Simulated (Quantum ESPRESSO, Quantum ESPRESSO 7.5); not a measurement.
## Rh(100), 5 layers against a metal electrode, stepped through the charge of the slab

Aim: how the results for Rh(100), 5 layers against a metal electrode change with the charge of the slab.

Calculated with Quantum ESPRESSO 7.5; plane-wave DFT, PBE, GBRV ultrasoft pseudopotentials.

## (1) The starting structure

It takes space group Fm-3m (No. 225, cubic). The conventional cell has a = 3.800 Å, b = 3.800 Å, c = 3.800 Å, α = 90.00°, β = 90.00°, γ = 90.00°. Nearest to Rh lie 12 Rh at 2.69 Å.

Set-up: The slab is relaxed neutral, then held. ESM with bc3: vacuum below and a metal electrode about 6 Å above the top atoms. Cold smearing of 0.02 Ry. Charges are set per cell from the starting area. The slabs take the lattice constants of the bulk relaxed by the same program.

Members 2, 3, 4.5, 6, 7 and 8 took the same steps and show in the table alone.

## (2) Relaxing cell and ions of the reference

The bulk crystal is relaxed in cell and atoms; the members are built on its lattice constants.

File ref.vc.in:

```
&control
  prefix = 'ref.vc'
  outdir = './out'
  pseudo_dir = './pseudo'
  nstep = 40
  forc_conv_thr = 0.0003
  calculation = 'vc-relax'
/
&system
  ibrav = 0
  nat = 1
  ntyp = 1
  ecutwfc = 50
  ecutrho = 250
  occupations = 'smearing'
  smearing = 'mv'
  degauss = 0.02
/
&electrons
  conv_thr = 1e-09
  mixing_beta = 0.4
  electron_maxstep = 120
/
&ions
/
&cell
  press_conv_thr = 0.3
/
ATOMIC_SPECIES
  Rh  102.9055  rh_pbe_v1.4.uspp.F.UPF
CELL_PARAMETERS angstrom
  0.00000000000000 1.90000000000000 1.90000000000000
  1.90000000000000 0.00000000000000 1.90000000000000
  1.90000000000000 1.90000000000000 0.00000000000000
ATOMIC_POSITIONS crystal
  Rh  0.000000000000 0.000000000000 0.000000000000
K_POINTS automatic
  18 18 18 0 0 0
```

The run is started by

```sh
OMP_NUM_THREADS=1 mpirun -n 4 pw.x -nk 4 -in ref.vc.in > ref.vc.out
```

What it wrote:

```text
Program PWSCF v.7.5 starts
[citation notice left out]

     Parallel version (MPI & OpenMP), running on       4 processor cores
     Number of MPI processes:                 4
     Threads/MPI process:                     1

     MPI processes distributed on     1 nodes
[...]
Current dimensions of program PWSCF are:
     Max number of different atomic species (ntypx) = 10
     Max number of k-points (npk) =  40000
     Max angular momentum in pseudopotentials (lmaxx) =  4
     Message from routine setup:
     using ibrav=0 with symmetry is DISCOURAGED, use correct ibrav instead

     K-points division:     npool     =       4
     Subspace diagonalization in iterative solution of the eigenvalue problem:
     a serial algorithm will be used

     G-vector sticks info
     --------------------
     sticks:   dense  smooth     PW     G-vecs:    dense   smooth      PW
     Sum         439     361    121                 6183     4477     893

     Using Slab Decomposition

     bravais-lattice index     =            0
     lattice parameter (alat)  =       5.0777  a.u.
     unit-cell volume          =      92.5737 (a.u.)^3
     number of atoms/cell      =            1
     number of atomic types    =            1
     number of electrons       =        15.00
     number of Kohn-Sham states=           12
     kinetic-energy cutoff     =      50.0000  Ry
     charge density cutoff     =     250.0000  Ry
     scf convergence threshold =      1.0E-09
     mixing beta               =       0.4000
     number of iterations used =            8  plain     mixing
     energy convergence thresh.=      1.0E-04
     force convergence thresh. =      3.0E-04
     press convergence thresh. =      3.0E-01
     Exchange-correlation=  SLA  PW   PBX  PBC
                           (   1   4   3   4   0   0   0)
     nstep                     =           40

     celldm(1)=   5.077705  celldm(2)=   0.000000  celldm(3)=   0.000000
     celldm(4)=   0.000000  celldm(5)=   0.000000  celldm(6)=   0.000000

     crystal axes: (cart. coord. in units of alat)
               a(1) = (   0.000000   0.707107   0.707107 )
               a(2) = (   0.707107   0.000000   0.707107 )
               a(3) = (   0.707107   0.707107   0.000000 )

     reciprocal axes: (cart. coord. in units 2 pi/alat)
               b(1) = ( -0.707107  0.707107  0.707107 )
               b(2) = (  0.707107 -0.707107  0.707107 )
               b(3) = (  0.707107  0.707107 -0.707107 )

     PseudoPot. # 1 for Rh read from file:
     ./pseudo/rh_pbe_v1.4.uspp.F.UPF
     Pseudo is Ultrasoft + core correction, Zval = 15.0
     Generated by new atomic code, or converted to UPF format
     Using radial grid of  969 points,  7 beta functions with:
                l(1) =   0
                l(2) =   0
                l(3) =   1
                l(4) =   1
                l(5) =   2
                l(6) =   2
                l(7) =   2
     Q(r) pseudized with  8 coefficients,  rinner =    1.200   1.200   1.200
                                                       1.200   1.200

     atomic species   valence    mass     pseudopotential
     Rh               15.00   102.90550     Rh( 1.00)

     48 Sym. Ops., with inversion, found

   Cartesian axes

     site n.     atom                  positions (alat units)
         1        Rh     tau(   1) = (   0.0000000   0.0000000   0.0000000  )

     number of k points=   195  Marzari-Vanderbilt smearing, width (Ry)=  0.0200

     Number of k-points >= 100: set verbosity='high' to print them.

     Dense  grid:     6183 G-vectors     FFT dimensions: (  25,  25,  25)

     Smooth grid:     4477 G-vectors     FFT dimensions: (  24,  24,  24)

     Estimated max dynamical RAM per process >      19.52 MB

     Estimated total dynamical RAM >      73.56 MB

     Initial potential from superposition of free atoms

     starting charge      14.4999, renormalised to      15.0000

     negative rho (up, down):  5.580E-02 0.000E+00
     Starting wfcs are   12 randomized atomic wfcs

     total cpu time spent up to now is        0.7 secs

     per-process dynamical memory:    17.1 Mb

     Self-consistent Calculation

     iteration #  1     ecut=    50.00 Ry     beta= 0.40
     Davidson diagonalization with overlap
     ethr =  1.00E-02,  avg # of iterations =  4.4

     negative rho (up, down):  5.669E-02 0.000E+00

     total cpu time spent up to now is        1.4 secs

     total energy              =    -171.10470072 Ry
     estimated scf accuracy    <       0.53202988 Ry

     iteration #  2     ecut=    50.00 Ry     beta= 0.40
[...]
negative rho (up, down):  5.692E-02 0.000E+00

[...]
total energy              =    -171.20112676 Ry
     estimated scf accuracy    <       0.00190862 Ry

     iteration #  3     ecut=    50.00 Ry     beta= 0.40
[...]
negative rho (up, down):  5.705E-02 0.000E+00

[...]
total energy              =    -171.20145278 Ry
     estimated scf accuracy    <       0.00050802 Ry

     iteration #  4     ecut=    50.00 Ry     beta= 0.40
[...]
negative rho (up, down):  5.704E-02 0.000E+00

[...]
total energy              =    -171.20147551 Ry
     estimated scf accuracy    <       0.00004137 Ry

     iteration #  5     ecut=    50.00 Ry     beta= 0.40
[...]
negative rho (up, down):  5.703E-02 0.000E+00

[...]
total energy              =    -171.20148147 Ry
     estimated scf accuracy    <       0.00000137 Ry

     iteration #  6     ecut=    50.00 Ry     beta= 0.40
[...]
negative rho (up, down):  5.703E-02 0.000E+00

[...]
total energy              =    -171.20148194 Ry
     estimated scf accuracy    <       0.00000037 Ry

     iteration #  7     ecut=    50.00 Ry     beta= 0.40
[...]
negative rho (up, down):  5.702E-02 0.000E+00

[...]
total energy              =    -171.20148199 Ry
     estimated scf accuracy    <       0.00000001 Ry

     iteration #  8     ecut=    50.00 Ry     beta= 0.40
[...]
negative rho (up, down):  5.702E-02 0.000E+00

[...]
End of self-consistent calculation

     Number of k-points >= 100: set verbosity='high' to print the bands.

     the Fermi energy is    21.4472 ev

!    total energy              =    -171.20148199 Ry
     estimated scf accuracy    <          6.7E-10 Ry
[...]
one-electron contribution =     -24.97585569 Ry
     hartree contribution      =      25.67488561 Ry
     xc contribution           =     -29.92710381 Ry
     ewald contribution        =    -141.97384412 Ry

     convergence has been achieved in   5 iterations

     negative rho (up, down):  5.757E-02 0.000E+00

     Forces acting on atoms (cartesian axes, Ry/au):

     atom    1 type  1   force =     0.00000000    0.00000000    0.00000000

     Total force =     0.000000     Total SCF correction =     0.000000

     Computing stress (Cartesian axis) and pressure

     negative rho (up, down):  5.757E-02 0.000E+00
          total   stress  (Ry/bohr**3)                   (kbar)     P=      -25.45
  -0.00017302  -0.00000000   0.00000000          -25.45       -0.00        0.00
   0.00000000  -0.00017302   0.00000000            0.00      -25.45        0.00
   0.00000000   0.00000000  -0.00017302            0.00        0.00      -25.45

     Energy error            =      4.6E-04 Ry
     Gradient error          =      0.0E+00 Ry/Bohr
     Cell gradient error     =      2.5E+01 kbar

     number of scf cycles    =   2
     number of bfgs steps    =   1

     enthalpy           old  =    -171.2014819907 Ry
     enthalpy           new  =    -171.2019406543 Ry

     CASE: enthalpy          _new < enthalpy          _old

     new trust radius        =       0.0062408127 bohr
     new conv_thr            =            1.0E-11 Ry

     new unit-cell volume =     94.99119 a.u.^3 (    14.07624 Ang^3 )
     density =     12.13950 g/cm^3

CELL_PARAMETERS (angstrom)
   0.000000000   1.916397410   1.916397410
   1.916397410   0.000000000   1.916397410
   1.916397410   1.916397410   0.000000000

ATOMIC_POSITIONS (crystal)
Rh               0.0000000000        0.0000000000        0.0000000000

[...]
NEW-OLD atomic charge density approx. for the potential
     New effective cutoffs (rho, wfc):  243.82   49.15

     negative rho (up, down):  5.739E-02 0.000E+00

     total cpu time spent up to now is        8.4 secs

     per-process dynamical memory:    26.2 Mb

     Self-consistent Calculation

     iteration #  1     ecut=    50.00 Ry     beta= 0.40
     Davidson diagonalization with overlap
     ethr =  1.00E-06,  avg # of iterations =  2.9

     Threshold (ethr) on eigenvalues was too large:
     Diagonalizing with lowered threshold

     Davidson diagonalization with overlap
     ethr =  3.33E-09,  avg # of iterations =  2.6

     negative rho (up, down):  5.741E-02 0.000E+00

     total cpu time spent up to now is        9.6 secs

     total energy              =    -171.20202512 Ry
     estimated scf accuracy    <       0.00000044 Ry

[...]
iteration #  5     ecut=    50.00 Ry     beta= 0.40
[...]
negative rho (up, down):  5.743E-02 0.000E+00

[...]
End of self-consistent calculation

     Number of k-points >= 100: set verbosity='high' to print the bands.

     the Fermi energy is    20.7375 ev

!    total energy              =    -171.20202515 Ry
     estimated scf accuracy    <          3.1E-13 Ry
     smearing contrib. (-TS)   =      -0.00001567 Ry
     internal energy E=F+TS    =    -171.20200948 Ry

     The total energy is F=E-TS. E is the sum of the following terms:
     one-electron contribution =     -24.30710574 Ry
     hartree contribution      =      25.46944100 Ry
     xc contribution           =     -29.93667938 Ry
     ewald contribution        =    -142.42766537 Ry

     convergence has been achieved in   5 iterations

     negative rho (up, down):  5.743E-02 0.000E+00

     Forces acting on atoms (cartesian axes, Ry/au):

     atom    1 type  1   force =     0.00000000    0.00000000    0.00000000

     Total force =     0.000000     Total SCF correction =     0.000000

     Computing stress (Cartesian axis) and pressure

     negative rho (up, down):  5.743E-02 0.000E+00
          total   stress  (Ry/bohr**3)                   (kbar)     P=       -1.48
  -0.00001004  -0.00000000  -0.00000000           -1.48       -0.00       -0.00
  -0.00000000  -0.00001004  -0.00000000           -0.00       -1.48       -0.00
  -0.00000000  -0.00000000  -0.00001004           -0.00       -0.00       -1.48

     Energy error            =      8.4E-05 Ry
     Gradient error          =      0.0E+00 Ry/Bohr
     Cell gradient error     =      1.5E+00 kbar

     number of scf cycles    =   3
     number of bfgs steps    =   2

     enthalpy           old  =    -171.2019406543 Ry
     enthalpy           new  =    -171.2020251455 Ry

     CASE: enthalpy          _new < enthalpy          _old

     new trust radius        =       0.0003812683 bohr
     new conv_thr            =            1.0E-11 Ry

     new unit-cell volume =     94.93546 a.u.^3 (    14.06798 Ang^3 )
     density =     12.14663 g/cm^3

CELL_PARAMETERS (angstrom)
   0.000000000   1.916022571   1.916022571
   1.916022571   0.000000000   1.916022571
   1.916022571   1.916022571   0.000000000

ATOMIC_POSITIONS (crystal)
Rh               0.0000000000        0.0000000000        0.0000000000

[...]
NEW-OLD atomic charge density approx. for the potential
     New effective cutoffs (rho, wfc):  243.92   49.17

     negative rho (up, down):  5.741E-02 0.000E+00

     total cpu time spent up to now is       11.6 secs

     per-process dynamical memory:    26.2 Mb

[...]
!    total energy              =    -171.20202542 Ry
[...]
Total force =     0.000000     Total SCF correction =     0.000000
[...]
Self-consistent Calculation

     iteration #  1     ecut=    50.00 Ry     beta= 0.40
     Davidson diagonalization with overlap
     c_bands:  1 eigenvalues not converged
     ethr =  1.00E-06,  avg # of iterations = 11.0

     negative rho (up, down):  5.718E-02 0.000E+00

     total cpu time spent up to now is       15.4 secs

     total energy              =    -171.09577931 Ry
     estimated scf accuracy    <       0.55715601 Ry

[...]
iteration #  9     ecut=    50.00 Ry     beta= 0.40
[...]
negative rho (up, down):  5.742E-02 0.000E+00

[...]
End of self-consistent calculation

     Number of k-points >= 100: set verbosity='high' to print the bands.

     the Fermi energy is    20.7535 ev

!    total energy              =    -171.20203516 Ry
     estimated scf accuracy    <          1.9E-12 Ry
     smearing contrib. (-TS)   =      -0.00001530 Ry
     internal energy E=F+TS    =    -171.20201986 Ry

     The total energy is F=E-TS. E is the sum of the following terms:
     one-electron contribution =     -24.26612352 Ry
     hartree contribution      =      25.45691298 Ry
     xc contribution           =     -29.93728029 Ry
     ewald contribution        =    -142.45552904 Ry

     convergence has been achieved in   9 iterations

     negative rho (up, down):  5.742E-02 0.000E+00

     Forces acting on atoms (cartesian axes, Ry/au):

     atom    1 type  1   force =     0.00000000    0.00000000    0.00000000

     Total force =     0.000000     Total SCF correction =     0.000000

     Computing stress (Cartesian axis) and pressure

     negative rho (up, down):  5.742E-02 0.000E+00
          total   stress  (Ry/bohr**3)                   (kbar)     P=       -0.11
  -0.00000075   0.00000000  -0.00000000           -0.11        0.00       -0.00
   0.00000000  -0.00000075  -0.00000000            0.00       -0.11       -0.00
  -0.00000000  -0.00000000  -0.00000075           -0.00       -0.00       -0.11

[...]
=------------------------------------------------------------------------------=
   JOB DONE.
=------------------------------------------------------------------------------=
```

The job ended after 20 s (4 MPI ranks of Arm Neoverse V1, shared host; peak memory 0.23 GiB; 81 s of CPU time).

The steps of the relaxation:

```
step  energy less that of the first step (eV)  largest force (eV/Å)  volume (Å³)
   1                                   0.0000                0.0000        13.72
   2                                  -0.0062                0.0000        14.21
   3                                  -0.0074                0.0000        14.08
   4                                  -0.0074                0.0000        14.07
   5                                  -0.0075                0.0000        14.07
```

```
conventional cell, symmetrised  before  after  change
                         a (Å)   3.800  3.832  +0.8 %
                         b (Å)   3.800  3.832  +0.8 %
                         c (Å)   3.800  3.832  +0.8 %
              volume (Å³/atom)   13.72  14.07  +2.6 %
```

The relaxed structure:

```xyz
1
Lattice="0.0000 1.9160 1.9160 1.9160 0.0000 1.9160 1.9160 1.9160 0.0000" Properties=species:S:1:pos:R:3 pbc="T T T"
Rh    0.0000    0.0000    0.0000
```

 The last row is no step: it is a fresh SCF in the final cell with a new plane-wave basis, -0 meV from the row before.

Numbers from this step:

| Property | Result |
| --- | --- |
| free energy | -2329.3224 eV |
| Fermi energy | 20.75 eV |

[end of part 1 of 4]

[Logs are printed without paths, hosts, clocks, repeated set-up lines and the standing remarks that a program may print on its own settings, such as how far it seeks lower states.]

[Hosts, paths, dates, database ids (printed as entryN), source tags and the programs' standing remarks are cut or masked in the printed files.]

[Maps of the electrostatic potential energy from the unnamed code leave out the sawtooth potential of an applied field or a dipole correction, so their vacuum need not be flat; planar profiles and work functions include it.]
